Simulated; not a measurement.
# Phonon-limited resistivity of TiAlSn in the AlB2 type

Aim: how strongly do electrons couple to phonons in TiAlSn in the AlB2 type, and what resistivity does that give?

Main program and level: unnamed code; DFT PBEsol, scalar-relativistic, plane waves, PAW; PAW set soft_1.

The structure was built from a prototype and need not be the compound's stable phase.

**1. The structure**

The structure is hexagonal, space group P-6m2 (No. 187). The conventional cell has a = 4.069 Å, b = 4.069 Å, c = 4.272 Å, α = 90.00°, β = 90.00°, γ = 120.00°. Nearest to Ti lie 6 Al at 3.18 Å and 6 Sn at 3.18 Å. Nearest to Al lie 3 Sn at 2.35 Å and 6 Ti at 3.18 Å. Sn has 3 Al at 2.35 Å and 6 Ti at 3.18 Å nearest. Farther neighbours are not listed.

Structure file:

```cif
data_structure
_symmetry_space_group_name_H-M 'P-6m2'
_symmetry_Int_Tables_number 187
_cell_length_a 4.0690
_cell_length_b 4.0690
_cell_length_c 4.2724
_cell_angle_alpha 90.000
_cell_angle_beta 90.000
_cell_angle_gamma 120.000
_cell_volume 61.26
loop_
_atom_site_label
_atom_site_type_symbol
_atom_site_symmetry_multiplicity
_atom_site_Wyckoff_symbol
_atom_site_fract_x
_atom_site_fract_y
_atom_site_fract_z
_atom_site_occupancy
Ti1 Ti 1 a 0.00000 0.00000 0.00000 1
Al1 Al 1 d 0.33333 0.66667 0.50000 1
Sn1 Sn 1 f 0.66667 0.33333 0.50000 1
```

**2. Relaxation**

Lattice constant and positions set the bands and the force constants, so the cell is relaxed first.

The input, input.yaml:

```yaml
crystal:
  lattice:
    - [4.06899, 0.0, 0.0]
    - [-2.0345, 3.52385, 0.0]
    - [0.0, 0.0, 4.27244]
  atoms:
    - { symbol: Ti, position: [0.0, 0.0, 0.0] }
    - { symbol: Al, position: [0.33333333, 0.66666667, 0.5] }
    - { symbol: Sn, position: [0.66666667, 0.33333333, 0.5] }
kpoints:
  mp_grid: { grid: [9, 9, 8] }
hamiltonian:
  xc: pbesol
  pseudopotentials: { kind: paw, paw: { folder: soft_1 }, xc_functional: pbe }
scf:
  occupations: { method: gaussian, width: 0.1 }
output:
  forces: true
  stress: true
  eigenvalues: true
relax:
  adjacent_minimum: "off"
  f_tol: 0.005
  max_steps: 80
  cell: { stress_tol: 0.05 }
```

Command:

```sh
$ dft run input.yaml --threads 4 --pin off --max-ram 12288MiB --backend cpu --events-out ev --progress --plain --runs-dir out
```

Numbers of over 12 decimals in the logs are rounded to 6 here.

What it wrote:

```text
Engine: dft, aarch64-unknown-linux-gnu
Pseudopotentials: kind: paw
Pseudopotential: Ti, paw, valence charge 12, recommended cutoff 420 eV (normal), soft_1/Ti.paw
Pseudopotential: Al, paw, valence charge 3, recommended cutoff 420 eV (normal), soft_1/Al.paw
Pseudopotential: Sn, paw, valence charge 14, recommended cutoff 420 eV (normal), soft_1/Sn.paw
Functional definition: PBEsol
  exchange = pbesol_x
  correlation = pbesol_c
Crystal: 3 atoms, lattice volume = 61.260 Å³
Basis set: ecut = 420 eV, 1203 PW (Γ), exchange–correlation on 60×60×60 points (8 copies of the dense FFT grid, shifted against one another)
Bands: 19, of which v1, the nominal top of the filled ones, is band 15 counted from 1 (14 counted from 0)
Symmetry: 12 space group operations
Space group: P-6m2 (ITA 187), of the structure as read, at distance tolerance 3.9e-5 Å
k-points: 60 of 648 (time reversal used)
Non-local potential: Ti, projectors of the file, l = 0: 3, l = 1: 2, l = 2: 3, l = 3: 1
Non-local potential: Al, projectors of the file, l = 0: 2, l = 1: 2, l = 2: 1
Non-local potential: Sn, projectors of the file, l = 0: 2, l = 1: 2, l = 2: 2, l = 3: 1
PAW form: soft (Blöchl's): semilocal exchange-correlation on the pseudo side does not see the compensation charge
PAW frozen core: Ti, regenerated for the run's functional, and the local potential with it (the file was generated under x = pbe(κ = 0.804, μ = 0.219515), c = pbe(β = 0.066725))
PAW frozen core: Al, regenerated for the run's functional, and the local potential with it (the file was generated under x = pbe(κ = 0.804, μ = 0.219515), c = pbe(β = 0.066725))
PAW frozen core: Sn, regenerated for the run's functional, and the local potential with it (the file was generated under x = pbe(κ = 0.804, μ = 0.219515), c = pbe(β = 0.066725))
PAW one-centre angular grid: Ti, 590 points (default); XC on 64 Gauss nodes
PAW one-centre angular grid: Al, 110 points (default); XC on 64 Gauss nodes
PAW one-centre angular grid: Sn, 590 points (default); XC on 64 Gauss nodes
Initial density: superposition of atomic densities (chi_scale 0.1, normalization cell, long waves kept (reshape's long-wave potential 0.00 eV rms))
Initial wavefunctions: pseudopotential atomic-orbital guess
Functional: x = pbesol(κ = 0.804, μ = 0.123457), c = pbesol(β = 0.046)
SCF iter   1: F=—  HF=-8946.696494 eV  |F-HF|=—  |Δ(HF+E_count)|=         —  Δρ=3.39e-2  dr2=8.79e-1  ethr=3.10e-3  ⟨swp⟩=6.0  Hψ=5725  notcnv=0
preconditioner: auto → Kerker (q_TF=auto, 2.409 Å⁻¹)  [metal: Δε(μ)=0.007 eV  Ē_g=12.778 eV  σ=0.100 eV  W_gap=0.04  n_scr=20 (ndim 8)  ℏωp=21.7 eV  f_vac=0.000  D(μ)=4.03/eV (n_scr^D=52)]
SCF iter   2: F=—  HF=-8946.465984 eV  |F-HF|=—  |Δ(HF+E_count)|=   2.31e-1  Δρ=1.79e-2  dr2=2.02e-1  ethr=3.03e-3  ⟨swp⟩=2.2  Hψ=1923  notcnv=0
SCF iter   3: F=—  HF=-8946.407274 eV  |F-HF|=—  |Δ(HF+E_count)|=   5.87e-2  Δρ=4.68e-3  dr2=1.22e-2  ethr=6.97e-4  ⟨swp⟩=2.7  Hψ=1985  notcnv=0
SCF iter   4: F=—  HF=-8946.403517 eV  |F-HF|=—  |Δ(HF+E_count)|=   3.76e-3  Δρ=6.30e-4  dr2=2.69e-4  ethr=4.20e-5  ⟨swp⟩=2.5  Hψ=1673  notcnv=0
SCF iter   5: F=—  HF=-8946.403457 eV  |F-HF|=—  |Δ(HF+E_count)|=   5.97e-5  Δρ=1.71e-4  dr2=1.98e-5  ethr=9.28e-7  ⟨swp⟩=2.4  Hψ=1491  notcnv=0
SCF iter   6: F=—  HF=-8946.403453 eV  |F-HF|=—  |Δ(HF+E_count)|=   4.17e-6  Δρ=7.84e-5  dr2=2.99e-6  ethr=6.84e-8  ⟨swp⟩=2.5  Hψ=1919  notcnv=0
SCF iter   7: F=—  HF=-8946.403452 eV  |F-HF|=—  |Δ(HF+E_count)|=   9.79e-7  Δρ=1.63e-5  dr2=2.17e-7  ethr=1.03e-8  ⟨swp⟩=2.0  Hψ=1537  notcnv=0
SCF iter   8: F=-8946.403452 eV  HF=-8946.403452 eV  |F-HF|=3.99e-9  |Δ(HF+E_count)|=   5.01e-8  Δρ=3.41e-6  dr2=9.22e-9  ethr=3.45e-10  ⟨swp⟩=6.1  Hψ=4742  notcnv=0
SCF 1 converged in 8 iterations: F = -8946.403452 eV  dr2 = 9.22e-9
  greatest PAW one-centre occupation: 0.998 electrons in one spin orbital (limit 2), on the Ti atom at site 0 (counted from 0), in its partial waves of l = 0
relax step   1: F+E_penalty+E_count = -8946.40345181 eV  Δ(F+E_penalty+E_count) = +0.000e0 eV  max|allowed force component| = 8.943e-17 eV/Å  Δτ_max = 0.0000 Å  P = +6.411 GPa  Ω = 61.260 Å³  (8 SCF iters, dr2 threshold 1.00e-7 eV, accepted)
Crystal: 3 atoms, lattice volume = 62.020 Å³
Basis set: ecut = 420 eV, 1195 PW (Γ), exchange–correlation on 60×60×60 points (8 copies of the dense FFT grid, shifted against one another)
Initial density: handed on by an earlier stage of this run
Initial wavefunctions: those handed on with the density
iter 1 solved again at ethr=1.21e-4 eV; its pass at ethr=3.10e-3 eV (dr2=3.50e-2 eV) is discarded
SCF iter   1: F=—  HF=-8947.034331 eV  |F-HF|=—  |Δ(HF+E_count)|=         —  Δρ=5.91e-3  dr2=3.58e-2  ethr=1.21e-4  ⟨swp⟩=1.1  Hψ=6793  notcnv=0
preconditioner: auto → Kerker (q_TF=auto, 2.404 Å⁻¹)  [metal: Δε(μ)=0.009 eV  Ē_g=5.195 eV  σ=0.100 eV  W_gap=0.05  n_scr=20 (ndim 8)  ℏωp=15.6 eV  f_vac=0.000  D(μ)=3.28/eV (n_scr^D=28)]
SCF iter   2: F=—  HF=-8947.029634 eV  |F-HF|=—  |Δ(HF+E_count)|=   4.70e-3  Δρ=3.13e-3  dr2=1.07e-2  ethr=1.21e-4  ⟨swp⟩=1.2  Hψ=1156  notcnv=0
SCF iter   3: F=—  HF=-8947.027428 eV  |F-HF|=—  |Δ(HF+E_count)|=   2.21e-3  Δρ=4.91e-4  dr2=3.21e-4  ethr=3.70e-5  ⟨swp⟩=2.0  Hψ=1330  notcnv=0
SCF iter   4: F=—  HF=-8947.027358 eV  |F-HF|=—  |Δ(HF+E_count)|=   7.06e-5  Δρ=1.55e-4  dr2=1.82e-5  ethr=1.11e-6  ⟨swp⟩=2.0  Hψ=1454  notcnv=0
SCF iter   5: F=—  HF=-8947.027348 eV  |F-HF|=—  |Δ(HF+E_count)|=   1.00e-5  Δρ=4.56e-5  dr2=1.18e-6  ethr=6.27e-8  ⟨swp⟩=2.6  Hψ=1762  notcnv=0
SCF iter   6: F=-8947.027347 eV  HF=-8947.027347 eV  |F-HF|=8.33e-8  |Δ(HF+E_count)|=   2.86e-7  Δρ=1.46e-5  dr2=1.04e-7  ethr=1.03e-9  ⟨swp⟩=6.8  Hψ=5400  notcnv=0
SCF 2 converged in 6 iterations: F = -8947.027347 eV  dr2 = 1.04e-7
relax step   2: F+E_penalty+E_count = -8947.02734741 eV  Δ(F+E_penalty+E_count) = -6.239e-1 eV  max|allowed force component| = 6.785e-17 eV/Å  Δτ_max = 0.0000 Å  P = +0.846 GPa  Ω = 62.020 Å³  energy of the carried Pulay correction = -2.408e-5 eV  (6 SCF iters, dr2 threshold 3.00e-7 eV, accepted)
Crystal: 3 atoms, lattice volume = 60.668 Å³
iter 1 solved again at ethr=8.18e-5 eV; its pass at ethr=3.10e-3 eV (dr2=2.37e-2 eV) is discarded
SCF iter   1: F=—  HF=-8947.384172 eV  |F-HF|=—  |Δ(HF+E_count)|=         —  Δρ=4.19e-3  dr2=2.42e-2  ethr=8.18e-5  ⟨swp⟩=1.4  Hψ=6787  notcnv=0
preconditioner: auto → Kerker (q_TF=auto, 2.412 Å⁻¹)  [metal: Δε(μ)=0.023 eV  Ē_g=5.276 eV  σ=0.100 eV  W_gap=0.13  n_scr=20 (ndim 8)  ℏωp=15.8 eV  f_vac=0.000  D(μ)=3.00/eV (n_scr^D=26)]
[...]
relax step   8: F+E_penalty+E_count = -8948.50405701 eV  Δ(F+E_penalty+E_count) = -1.824e-1 eV  max|allowed force component| = 1.365e-16 eV/Å  Δτ_max = 0.0000 Å  P = +4.681 GPa  Ω = 52.279 Å³  energy of the carried Pulay correction = +1.298e-3 eV  (6 SCF iters, dr2 threshold 3.00e-7 eV, accepted)
relax step   9: F+E_penalty+E_count = -8948.52564441 eV  Δ(F+E_penalty+E_count) = -2.159e-2 eV  max|allowed force component| = 2.467e-17 eV/Å  Δτ_max = 0.0000 Å  P = -2.441 GPa  Ω = 55.780 Å³  energy of the carried Pulay correction = +9.051e-4 eV  (6 SCF iters, dr2 threshold 3.00e-7 eV, accepted)
relax step  10: F+E_penalty+E_count = -8948.53607645 eV  Δ(F+E_penalty+E_count) = -1.043e-2 eV  max|allowed force component| = 3.007e-17 eV/Å  Δτ_max = 0.0000 Å  P = +0.143 GPa  Ω = 54.382 Å³  energy of the carried Pulay correction = +1.061e-3 eV  (6 SCF iters, dr2 threshold 3.00e-7 eV, accepted)
relax step  11: F+E_penalty+E_count = -8948.53613907 eV  Δ(F+E_penalty+E_count) = -6.262e-5 eV  max|allowed force component| = 4.086e-17 eV/Å  Δτ_max = 0.0000 Å  P = -0.004 GPa  Ω = 54.463 Å³  energy of the carried Pulay correction = +1.053e-3 eV  (6 SCF iters, dr2 threshold 1.30e-7 eV, accepted)
relax step  12: F+E_penalty+E_count = -8948.53614456 eV  Δ(F+E_penalty+E_count) = -5.488e-6 eV  max|allowed force component| = 8.789e-17 eV/Å  Δτ_max = 0.0000 Å  P = -0.000 GPa  Ω = 54.459 Å³  energy of the carried Pulay correction = +1.053e-3 eV  (6 SCF iters, dr2 threshold 8.39e-9 eV, accepted)
relax step  13: F+E_penalty+E_count = -8948.54718668 eV  Δ(F+E_penalty+E_count) = -1.104e-2 eV  max|allowed force component| = 1.149e-16 eV/Å  Δτ_max = 0.0000 Å  P = +0.350 GPa  Ω = 54.459 Å³  stress off target by 5.21e-1 GPa  SCF on the basis re-selected at this cell (its energy is not comparable with the rows above)  (7 SCF iters)
relax step  14: F+E_penalty+E_count = -8948.54755926 eV  Δ(F+E_penalty+E_count) = -3.726e-4 eV  max|allowed force component| = 8.712e-17 eV/Å  Δτ_max = 0.0000 Å  P = +0.027 GPa  Ω = 54.645 Å³  energy of the carried Pulay correction = -2.723e-5 eV  (6 SCF iters, dr2 threshold 3.00e-7 eV, accepted)
iter 1 solved again at ethr=7.86e-8 eV; its pass at ethr=3.10e-3 eV (dr2=2.28e-5 eV) is discarded
SCF iter   1: F=—  HF=-8948.547576 eV  |F-HF|=—  |Δ(HF+E_count)|=         —  Δρ=3.23e-6  dr2=1.21e-9  ethr=7.86e-8  ⟨swp⟩=3.7  Hψ=8698  notcnv=0
eigensolver tolerance schedule: the retry pair's looser diagonalisation over-reported the residual by 18780.41 of it (diagonalisation noise at 0.91 of the residual, at the tolerance the schedule requests for it); recorded, not acted on — ethr = c·dr2/N_el stays at c = 1.0e-1
preconditioner: auto → none  [metal: Δε(μ)=0.032 eV  Ē_g=14.036 eV  σ=0.100 eV  W_gap=0.18  n_scr=8 (ndim 8)  ℏωp=23.0 eV  f_vac=0.000  D(μ)=2.90/eV (n_scr^D=32)]
SCF iter   2: F=—  HF=-8948.547591 eV  |F-HF|=—  |Δ(HF+E_count)|=   1.43e-5  Δρ=1.63e-6  dr2=5.27e-10  ethr=4.19e-12  ⟨swp⟩=3.5  Hψ=2689  notcnv=0
SCF iter   3: F=—  HF=-8948.547591 eV  |F-HF|=—  |Δ(HF+E_count)|=  2.69e-10  Δρ=7.23e-7  dr2=5.25e-11  ethr=1.82e-12  ⟨swp⟩=2.0  Hψ=1339  notcnv=0
iter 4 did not close the SCF: its close was put off for the readings that it lacked (scf_convergence_deferred on its scf_iter line)
SCF iter   4: F=-8948.547591 eV  HF=-8948.547591 eV  |F-HF|=1.82e-12  |Δ(HF+E_count)|=  8.55e-11  Δρ=1.66e-7  dr2=5.42e-12  ethr=1.00e-12  ⟨swp⟩=1.0  Hψ=1140  notcnv=0
iter 5 did not close the SCF: its close was put off for the readings that it lacked (scf_convergence_deferred on its scf_iter line)
SCF iter   5: F=-8948.547591 eV  HF=-8948.547591 eV  |F-HF|=3.64e-12  |Δ(HF+E_count)|=  3.64e-12  Δρ=4.24e-8  dr2=1.23e-12  ethr=1.00e-12  ⟨swp⟩=1.0  Hψ=1140  notcnv=0
iter 6 did not close the SCF: its close was put off for the readings that it lacked (scf_convergence_deferred on its scf_iter line)
SCF iter   6: F=-8948.547591 eV  HF=-8948.547591 eV  |F-HF|=3.64e-12  |Δ(HF+E_count)|=  1.82e-12  Δρ=1.68e-8  dr2=1.96e-13  ethr=1.00e-12  ⟨swp⟩=1.0  Hψ=1140  notcnv=0
iter 7 did not close the SCF: its close was put off for the readings that it lacked (scf_convergence_deferred on its scf_iter line)
SCF iter   7: F=-8948.547591 eV  HF=-8948.547591 eV  |F-HF|=1.82e-12  |Δ(HF+E_count)|=  1.82e-12  Δρ=4.08e-9  dr2=1.27e-14  ethr=1.00e-12  ⟨swp⟩=1.0  Hψ=1140  notcnv=0
SCF iter   8: F=-8948.547591 eV  HF=-8948.547591 eV  |F-HF|=1.82e-12  |Δ(HF+E_count)|=  1.82e-12  Δρ=1.11e-9  dr2=8.79e-16  ethr=1.00e-12  ⟨swp⟩=3.0  Hψ=3366  notcnv=0
SCF 15 converged in 8 iterations: F = -8948.547591 eV  dr2 = 8.79e-16
relax step  15: F+E_penalty+E_count = -8948.54759050 eV  Δ(F+E_penalty+E_count) = -3.124e-5 eV  max|allowed force component| = 9.792e-17 eV/Å  Δτ_max = 0.0000 Å  P = +0.027 GPa  Ω = 54.645 Å³  stress off target by 4.02e-2 GPa  SCF on the basis re-selected at this cell (its energy is not comparable with the rows above)  (8 SCF iters)
basis re-selected at this cell: Δ(F+E_penalty+E_count) = -3.124e-5 eV, ΔP = +0.000 GPa vs the last step (what re-selecting the basis moved, of the pressure what is left beyond the Pulay correction that the steps carried, after the strain that the cell walked since its last selection, with what the two solves' SCF thresholds leave and, on support functions, any second-order correction that the steps lacked; it is no m [...]
SCF converged after 8 iterations
Free energy (F): -8948.547591 eV
Harris-Foulkes:  -8948.547591 eV  (|F-HF|=1.82e-12)
Internal energy: -8948.533083 eV  (E = F + TS)
E sigma→0 (E₀):  -8948.540337 eV
Entropy (-TS):   -0.014508 eV (-4.836 meV/atom)
Fermi energy:    12.374017 eV
--- Per-component energies (eV) ---
  E_band       = -209.805104
  E_kinetic    = 474.371938
  E_local      = -2101.048066  (includes V_loc(G=0)·N_el)
  E_nonlocal   = 220.310714
  E_hartree    = 977.319638
  E_xc         = -278.454364
  E_vxc        = -256.297784  (∫ρ·V_xc dr)
  E_paw        = -5770.991499  (= ΣΔE_a)
  E_vpaw       = -501.781385  (= ΣTr[D̂ρ^β])
  E_aug_tail   = 0.000205  (compensation charges beyond the density's cutoff)
  E_ewald      = -2470.485013
  E_core_change = 0.443363  (= ΣΔE_core)
  E_smearing   = -0.014508  (= −TS)
  E_closure    = -0.000000  (closes the sum)
  Σ components = -8948.547591   (vs F -8948.547591, Δ=0.00e0)
--- Forces (eV/Å), atoms counted from 1 ---
  atom   1  Ti    -0.00000000     0.00000000     0.00000000
  atom   2  Al    -0.00000000    -0.00000000    -0.00000000
  atom   3  Sn    -0.00000000     0.00000000     0.00000000
  max |Σ_I F_I| component: 9.48e-17 eV/Å
--- Stress (GPa, compression-positive) ---
        0.040203       0.000000       0.000000
       -0.000000       0.040203      -0.000000
        0.000000      -0.000000       0.000703
  P = ⅓ Tr σ = 0.0270 GPa (0.270 kbar)
--- Band table (eV; the first three rows and the last of 60) ---
  k-point 0: bands = [... 11 lower, 8.6663, 9.5576, 11.2174, 12.3484, 12.3484, 14.4867, 14.4867, 15.4647]
  k-point 1: bands = [... 11 lower, 8.9527, 9.8237, 11.4966, 12.1250, 12.1250, 14.7940, 14.7940, 15.4191]
  k-point 2: bands = [... 11 lower, 9.7722, 10.5931, 11.2327, 11.6738, 11.6738, 14.3920, 15.0326, 15.0326]
  k-point 59: bands = [... 11 lower, 8.1483, 9.8377, 10.1238, 12.3991, 13.1812, 13.7199, 13.8201, 14.0658]
--- Relaxed structure (13 steps of the walk, 13 accepted, 2 SCFs on fresh bases) ---
  F+E_penalty+E_count = -8948.54759050 eV   max|allowed force component| = 9.792e-17 eV/Å   (the final SCF, on the basis selected at the relaxed cell)
  cell:  # Å, volume = 54.6450 Å³
    - [4.713971, 3.3443334240776014e-6, 0]
    - [-2.356988, 4.082417, 0]
    - [0, 0, 2.839527]
  atoms:
    - { symbol: Ti, position: [0, 0, 0.0] }
    - { symbol: Al, position: [0.333333, 0.666667, 0.500000] }
    - { symbol: Sn, position: [0.666667, 0.333333, 0.500000] }
```

It took 25 s on 4 threads of Arm Neoverse V2, shared host; peak memory 0.43 GiB; 93 s of CPU time.

Step by step:

| step | energy less that of the first step (eV) | largest force component (eV/Å) | pressure (GPa) | volume (Å³) |
| --- | --- | --- | --- | --- |
| 1 | 0.0000 | 0.0000 | 6.41 | 61.26 |
| 2 | -0.6239 | 0.0000 | 0.85 | 62.02 |
| 3 | -0.9754 | 0.0000 | -0.36 | 60.67 |
| 4 | -1.2370 | 0.0000 | -0.46 | 58.80 |
| 5 | -1.4275 | 0.0000 | 0.35 | 56.77 |
| 6 | -1.6362 | 0.0000 | 1.63 | 55.01 |
| 7 | -1.9182 | 0.0000 | 3.09 | 53.32 |
| 8 | -2.1006 | 0.0000 | 4.68 | 52.28 |
| 9 | -2.1222 | 0.0000 | -2.44 | 55.78 |
| 10 | -2.1326 | 0.0000 | 0.14 | 54.38 |
| 11 | -2.1327 | 0.0000 | 0.00 | 54.46 |
| 12 | -2.1327 | 0.0000 | 0.00 | 54.46 |
| 13* | -2.1437 | 0.0000 | 0.35 | 54.46 |
| 14 | -2.1441 | 0.0000 | 0.03 | 54.65 |
| 15* | -2.1441 | 0.0000 | 0.03 | 54.65 |

Relaxation steps marked * repeat the geometry before them on a plane-wave basis chosen anew for their cell, so energy and pressure can jump there.

The run keeps the 12 symmetry operations that it works with, so distortions that break them were not tested.

| cell as run | before | after | change |
| --- | --- | --- | --- |
| a (Å) | 4.069 | 4.714 | +15.9 % |
| b (Å) | 4.069 | 4.714 | +15.9 % |
| c (Å) | 4.272 | 2.840 | -33.5 % |
| volume (Å³/atom) | 20.42 | 18.22 | -10.8 % |

The relaxed structure:

```xyz
3
Lattice="4.7140 0.0000 0.0000 -2.3570 4.0824 0.0000 0.0000 0.0000 2.8395" Properties=species:S:1:pos:R:3 pbc="T T T"
Ti    0.0000    0.0000    0.0000
Al    0.0000    2.7216    1.4198
Sn    2.3570    1.3608    1.4198
```

This step gave:

```yaml
pressure: 0.02704 GPa
volume_per_atom: 18.22 Å³/atom
metallic_on_mesh: yes
gap_on_the_k_mesh: 0 eV
```

The largest force is now zero by symmetry and the largest stress component 0.040 GPa.

**3. Relaxation**

The relaxation is repeated from the new cell as a check.

input.yaml, the sections that differ from step 2:

```yaml
crystal:
  lattice:
    - [4.7139708702, 3.3443e-06, 0.0]
    - [-2.3569883314, 4.0824168542, 0.0]
    - [0.0, 0.0, 2.8395273655]
  atoms:
    - { symbol: Ti, position: [0.0, 0.0, 0.0] }
    - { symbol: Al, position: [0.3333333333, 0.6666666667, 0.5] }
    - { symbol: Sn, position: [0.6666666667, 0.3333333333, 0.5] }
kpoints:
  mp_grid: { grid: [9, 9, 10] }
# hamiltonian, scf, output, relax: as in step 2
```

What it wrote:

```text
[the first part of the log is left out]
  E_paw        = -5770.958765  (= ΣΔE_a)
  E_vpaw       = -501.739571  (= ΣTr[D̂ρ^β])
  E_aug_tail   = 0.000205  (compensation charges beyond the density's cutoff)
  E_ewald      = -2466.542209
  E_core_change = 0.443363  (= ΣΔE_core)
  E_smearing   = -0.011182  (= −TS)
  E_closure    = -0.000000  (closes the sum)
  Σ components = -8948.555657   (vs F -8948.555657, Δ=0.00e0)
[...]
--- Stress (GPa, compression-positive) ---
        0.043680       0.000000      -0.000000
        0.000000       0.043680      -0.000000
       -0.000000      -0.000000       0.015105
  P = ⅓ Tr σ = 0.0342 GPa (0.342 kbar)
--- Band table (eV; the first three rows and the last of 72) ---
[...]
--- Relaxed structure (4 steps of the walk, 4 accepted, 1 SCFs on fresh bases) ---
[...]
cell:  # Å, volume = 54.7408 Å³
    - [4.736060, 3.3600006507349417e-6, -2.5153713390361202e-19]
    - [-2.368033, 4.101546, 1.2576872149678952e-19]
    - [-1.515169683523008e-19, 0, 2.818033]
  atoms:
    - { symbol: Ti, position: [0, 0, 0] }
    - { symbol: Al, position: [0.333333, 0.666667, 0.5] }
    - { symbol: Sn, position: [0.666667, 0.333333, 0.5] }
```

It took 9.5 s on 4 threads; peak memory 0.44 GiB; 36 s of CPU time.

The steps of the relaxation:

| step | energy less that of the first step (eV) | largest force component (eV/Å) | pressure (GPa) | volume (Å³) |
| --- | --- | --- | --- | --- |
| 1 | 0.0000 | 0.0000 | 0.09 | 54.65 |
| 2 | -0.0025 | 0.0000 | 0.19 | 54.69 |
| 3 | -0.0030 | 0.0000 | -0.11 | 54.82 |
| 4 | -0.0030 | 0.0000 | 0.03 | 54.74 |
| 5 | -0.0030 | 0.0000 | 0.03 | 54.74 |

The log counts 1 steps on a newly chosen plane-wave basis, not all of them marked here; energy and pressure can jump at such steps.

| conventional cell, symmetrised | before | after | change |
| --- | --- | --- | --- |
| a (Å) | 4.714 | 4.736 | +0.5 % |
| b (Å) | 4.714 | 4.736 | +0.5 % |
| c (Å) | 2.840 | 2.818 | -0.8 % |
| volume (Å³/atom) | 18.22 | 18.25 | +0.2 % |

Final coordinates:

```
Ti Al Sn
1.0
     4.73606    0.00000    0.00000
    -2.36803    4.10155    0.00000
     0.00000    0.00000    2.81803
Ti Al Sn
1 1 1
Cartesian
  0.0000 0.0000 0.0000
  0.0000 2.7344 1.4090
  2.3680 1.3672 1.4090
```

Numbers from this step:

| Property | Result |
| --- | --- |
| pressure | 0.03415 GPa |
| volume per atom | 18.25 Å³/atom |

The largest force is now zero by symmetry and the largest stress component 0.044 GPa.

(Continued in part 2 of 4.)

[Logs are printed without paths, hosts, clocks, repeated set-up lines and the standing remarks that a program may print on its own settings, such as how far it seeks lower states.]

[Hosts, paths, dates, database ids (printed as entryN), source tags and the programs' standing remarks are cut or masked in the printed files.]
